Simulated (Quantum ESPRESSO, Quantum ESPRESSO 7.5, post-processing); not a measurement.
**1T-GeI2, 1 layer: k-mesh convergence**

Wanted: the cheapest sound input for 1T-GeI2, 1 layer, from a series that sets result against time.

Main program and level: Quantum ESPRESSO 7.5; plane-wave DFT, PBE, GBRV ultrasoft pseudopotentials.

This is a report of a sequence of runs, with most program output left out.

## Step 1: Set-up

The cell holds 3 atoms: 2 I and 1 Ge. Cell: a = 4.330 Å, b = 4.330 Å, c = 18.789 Å, α = 90.0°, β = 90.0°, γ = 120.0°. It derives from GeI2. Vacuum lies along c.

This sheet is a model structure: its symmetry is held, and its stability is not tested here.

## Step 2: Ground state: 17×17×1 points

The first run is the reference of the series.

File c0.in:

```
&control
  prefix = 'c0'
  outdir = './out'
  pseudo_dir = './pseudo'
  calculation = 'scf'
  tprnfor = .true.
/
&system
  ibrav = 0
  nat = 3
  ntyp = 2
  ecutwfc = 40
  ecutrho = 200
  occupations = 'smearing'
  smearing = 'fd'
  degauss = 0.004
  assume_isolated = 'esm'
  esm_bc = 'bc1'
/
&electrons
  conv_thr = 1e-07
  mixing_beta = 0.4
  electron_maxstep = 120
  mixing_mode = 'local-TF'
/
ATOMIC_SPECIES
  I   126.9045  i_pbe_v1.uspp.F.UPF
  Ge  72.6300  ge_pbe_v1.4.uspp.F.UPF
CELL_PARAMETERS angstrom
  4.33000000000000 0.00000000000000 0.00000000000000
  -2.16500000000000 3.74988999838662 0.00000000000000
  0.00000000000000 0.00000000000000 18.78885438199983
ATOMIC_POSITIONS crystal
  I   0.666666666667 0.333333333333 -0.047604136624
  Ge  0.000000000000 0.000000000000 0.000000000000
  I   0.333333333333 0.666666666667 0.047604136624
K_POINTS automatic
  17 17 1 0 0 0
```

The run is started by

```
$ OMP_NUM_THREADS=1 mpirun -n 4 pw.x -nk 4 -in c0.in > c0.out
```

The job ended after 54 s (4 MPI ranks of Arm Neoverse V2, shared host; peak memory 0.59 GiB).

This step gave:

| Property | Result |
| --- | --- |
| free energy | -4690.5234 eV |
| Fermi energy | -3.985 eV |
| valence top, on the run's zero | -4.386 eV |
| conduction bottom, on the run's zero | -3.550 eV |
| gap by band count | 0.8358 eV |
| vacuum line at the lower end of the cell, over the valence top | 4.386 eV |
| vacuum line at the upper end of the cell, over the valence top | 4.386 eV |

Electrostatic potential energy of an electron; zero at the highest filled level of the SCF mesh. Potential energy, planar mean against z:

```csv
z (Å),"potential energy, planar mean (eV)"
-9,4.39
-8,4.39
-7,4.39
-6,4.39
-5,4.39
-4,4.38
-3,4.26
-2,2.25
-1,-12.9
0,-10.8
1,-12.9
2,2.25
3,4.26
4,4.38
5,4.39
6,4.39
7,4.39
8,4.39
9,4.39
```

The program's own clock; routines nest. Time by routine:

```csv
routine,wall time (s),calls
PWSCF,53.5,1
electrons,51.64,1
c_bands,37.96,13
cegterg,32.44,117
h_psi,24.75,1091
fftw,21.09,17584
vloc_psi,20.87,1091
sum_band,5.62,13
mix_rho,5.17,13
ffts,2.92,1379
calbec,2.39,1244
add_vuspsi,1.95,1091
s_psi,1.89,1091
newd,1.87,13
```

The vacuum levels are read from the outermost 0.7 Å of the cell on either side.

The run needed 12 iterations to bring the estimated error under 1e-07 Ry; the largest force on any atom, held or free, is 5.05 eV/Å, so this geometry is far from relaxed and its levels are not those of the real material.

Inside the slab this potential holds the local part of the pseudopotentials, which can be repulsive at the nuclei; only its value in the vacuum has a meaning of its own.

## Step 3: Self-consistent run: 12×12×1 points

c1.in, as its differences from the input of step 2:

```diff
@@ -1,3 +1,3 @@
 &control
-  prefix = 'c0'
+  prefix = 'c1'
   outdir = './out'
@@ -37,2 +37,2 @@
 K_POINTS automatic
-  17 17 1 0 0 0
+  12 12 1 0 0 0
```

The run is started by

```
$ OMP_NUM_THREADS=1 mpirun -n 4 pw.x -nk 4 -in c1.in > c1.out
```

The job ended after 37 s (4 MPI ranks; peak memory 0.63 GiB).

Numbers from this step:

- Fermi energy: -3.988 eV
- valence top, on the run's zero: -4.374 eV
- conduction bottom, on the run's zero: -3.565 eV
- gap by band count: 0.8089 eV
- vacuum line at the lower end of the cell, over the valence top: 4.374 eV
- vacuum line at the upper end of the cell, over the valence top: 4.374 eV

The program's own clock; routines nest. Time by routine:

```csv
routine,wall time (s),calls
PWSCF,36.19,1
electrons,34.67,1
c_bands,22.48,13
cegterg,18.23,65
h_psi,13.91,588
fftw,11.85,9856
vloc_psi,11.74,588
mix_rho,5.2,13
sum_band,4.05,13
ffts,2.93,1379
newd,1.92,13
calbec,1.33,673
v_of_rho,1.15,13
add_vuspsi,1.08,588
```

Counted from each run's own zero (the valence top), the vacuum level differs from the first run's by -12 meV.

## Step 4: SCF with pw.x: 9×9×1 points

c2.in, as its differences from the input of step 3:

```diff
@@ -1,3 +1,3 @@
 &control
-  prefix = 'c1'
+  prefix = 'c2'
   outdir = './out'
@@ -37,2 +37,2 @@
 K_POINTS automatic
-  12 12 1 0 0 0
+  9 9 1 0 0 0
```

The run is started by

```
$ OMP_NUM_THREADS=1 mpirun -n 4 pw.x -nk 4 -in c2.in > c2.out
```

Wall time 28 s (4 MPI ranks); peak memory 0.48 GiB.

Read from the output:

```
Fermi energy                                                   : -3.982 eV
valence top, on the run's zero                                 : -4.422 eV
conduction bottom, on the run's zero                           : -3.542 eV
gap by band count                                              : 0.8802 eV
vacuum line at the lower end of the cell, over the valence top : 4.422 eV
vacuum line at the upper end of the cell, over the valence top : 4.422 eV
```

The program's own clock; routines nest. Time by routine:

```csv
routine,wall time (s),calls
PWSCF,27.88,1
electrons,26.55,1
c_bands,14.25,14
cegterg,11.56,42
h_psi,8.87,336
fftw,7.6,6344
vloc_psi,7.52,336
mix_rho,5.62,14
sum_band,3.49,14
ffts,3.18,1504
newd,2.07,14
v_of_rho,1.24,14
calbec,0.84,390
init_run,0.82,1
```

Counted from each run's own zero (the valence top), the vacuum level differs from the first run's by +36 meV.

## Step 5: Ground state: 6×6×1 points

c3.in, as its differences from the input of step 4:

```diff
@@ -1,3 +1,3 @@
 &control
-  prefix = 'c2'
+  prefix = 'c3'
   outdir = './out'
@@ -37,2 +37,2 @@
 K_POINTS automatic
-  9 9 1 0 0 0
+  6 6 1 0 0 0
```

The run is started by

```
$ OMP_NUM_THREADS=1 mpirun -n 4 pw.x -nk 2 -in c3.in > c3.out
```

It took 20 s on 4 MPI ranks; peak memory 0.59 GiB; 79 s of CPU time.

Read from the output:

| Quantity | Value |
| --- | --- |
| free energy | -4690.5211 eV |
| Fermi energy | -3.961 eV |
| valence top, on the run's zero | -4.370 eV |
| conduction bottom, on the run's zero | -3.512 eV |
| gap by band count | 0.8582 eV |
| vacuum line at the lower end of the cell, over the valence top | 4.370 eV |
| vacuum line at the upper end of the cell, over the valence top | 4.370 eV |

The program's own clock; routines nest. Time by routine:

```csv
routine,wall time (s),calls
PWSCF,19.36,1
electrons,18.4,1
c_bands,10.1,14
cegterg,8.91,56
h_psi,7.03,483
fftw,6.36,8342
vloc_psi,6.11,483
sum_band,3.14,14
mix_rho,2.79,14
newd,1.91,14
ffts,1.56,1504
v_of_rho,0.6,14
calbec,0.58,555
init_run,0.55,1
```

Counted from each run's own zero (the valence top), the vacuum level differs from the first run's by -15 meV.

## Step 6: Self-consistent run: 5×5×1 points

c4.in, as its differences from the input of step 5:

```diff
@@ -1,3 +1,3 @@
 &control
-  prefix = 'c3'
+  prefix = 'c4'
   outdir = './out'
@@ -37,2 +37,2 @@
 K_POINTS automatic
-  6 6 1 0 0 0
+  5 5 1 0 0 0
```

The run is started by

```
$ OMP_NUM_THREADS=1 mpirun -n 4 pw.x -nk 2 -in c4.in > c4.out
```

Wall time 16 s (4 MPI ranks); peak memory 0.35 GiB.

This step gave:

```
free energy                                                    : -4690.5255 eV
Fermi energy                                                   : -3.992 eV
valence top, on the run's zero                                 : -4.558 eV
conduction bottom, on the run's zero                           : -3.436 eV
gap by band count                                              : 1.121 eV
vacuum line at the lower end of the cell, over the valence top : 4.558 eV
vacuum line at the upper end of the cell, over the valence top : 4.558 eV
```

The program's own clock; routines nest. Time by routine:

```csv
routine,wall time (s),calls
PWSCF,15.35,1
electrons,14.46,1
c_bands,7.24,13
cegterg,6.42,39
h_psi,5.03,386
fftw,4.52,5968
vloc_psi,4.36,386
sum_band,2.59,13
mix_rho,2.5,13
newd,1.71,13
ffts,1.41,1379
v_of_rho,0.55,13
init_run,0.5,1
calbec,0.41,437
```

Counted from each run's own zero (the valence top), the vacuum level differs from the first run's by +172 meV.

## Step 7: SCF with pw.x: 3×3×1 points

c5.in, as its differences from the input of step 6:

```diff
@@ -1,3 +1,3 @@
 &control
-  prefix = 'c4'
+  prefix = 'c5'
   outdir = './out'
@@ -37,2 +37,2 @@
 K_POINTS automatic
-  5 5 1 0 0 0
+  3 3 1 0 0 0
```

The run is started by

```
$ OMP_NUM_THREADS=1 mpirun -n 4 pw.x -nk 1 -in c5.in > c5.out
```

Elapsed: 11 s, on 4 MPI ranks; peak memory 0.53 GiB; 43 s of CPU time.

Numbers from this step:

| Item | Value |
| --- | --- |
| free energy | -4690.4070 eV |
| Fermi energy | -4.021 eV |
| valence top, on the run's zero | -4.809 eV |
| conduction bottom, on the run's zero | -3.330 eV |
| gap by band count | 1.478 eV |
| vacuum line at the lower end of the cell, over the valence top | 4.809 eV |
| vacuum line at the upper end of the cell, over the valence top | 4.809 eV |

The program's own clock; routines nest. Time by routine:

```csv
routine,wall time (s),calls
PWSCF,10.32,1
electrons,9.65,1
c_bands,3.57,15
cegterg,3.46,45
h_psi,2.7,373
sum_band,2.55,15
fftw,2.46,6452
vloc_psi,2.34,373
newd,1.91,15
mix_rho,1.44,15
ffts,0.82,1569
init_run,0.34,1
v_of_rho,0.3,15
calbec,0.23,430
```

Counted from each run's own zero (the valence top), the vacuum level differs from the first run's by +423 meV.

## Step 8: The series side by side

All levels:

```csv
level,vacuum level over the valence top (eV),its change from the first (meV),energy from the first (meV an atom),SCF iterations,wall time (s),peak memory (GiB),CPU time (s)
17×17×1 points,4.386,0,0,12,54.1,0.59,215.8
12×12×1 points,4.374,-11.81,-0.001111,12,36.73,0.63,146.6
9×9×1 points,4.422,36.08,0.0127,13,28.42,0.48,113.3
6×6×1 points,4.37,-15.45,0.7767,13,19.9,0.59,79.25
5×5×1 points,4.558,171.8,-0.7046,12,15.89,0.35,63.24
3×3×1 points,4.809,422.9,38.8,14,10.86,0.53,43.12
```

## Step 9: Outcome

```json
{
  "vacuum level over the valence top, 17×17×1 points": "4.386 eV",
  "cheapest step of the main series that, with all steps before it, keeps the vacuum level within 20 meV of the first": "12×12×1 points: -12 meV, 2.4 min of CPU time against 3.6 min",
  "setting with the largest shift of the level": "3×3×1 points: +423 meV"
}
```

What this shows: The cheapest step of the main series that, with all steps before it, keeps the vacuum level within 20 meV of the first is 12×12×1 points: -12 meV, 2.4 min of CPU time against 3.6 min. Over the series the energy moves by up to 38.8 meV an atom and the vacuum level by up to 423 meV. The error doesn't fall steadily with the mesh. The zero is the highest filled level on the mesh, so the level hangs on whether a mesh holds the k-point of the valence top. The times come from a shared host and are rough. Peak memory is sampled during the run and can miss the peak. The geometry is as built, not relaxed.

[Logs are printed without paths, hosts, clocks, repeated set-up lines and the standing remarks that a program may print on its own settings, such as how far it seeks lower states.]

[Hosts, paths, dates, database ids (printed as entryN), source tags and the programs' standing remarks are cut or masked in the printed files.]

[Maps of the electrostatic potential energy from the unnamed code leave out the sawtooth potential of an applied field or a dipole correction, so their vacuum need not be flat; planar profiles and work functions include it.]
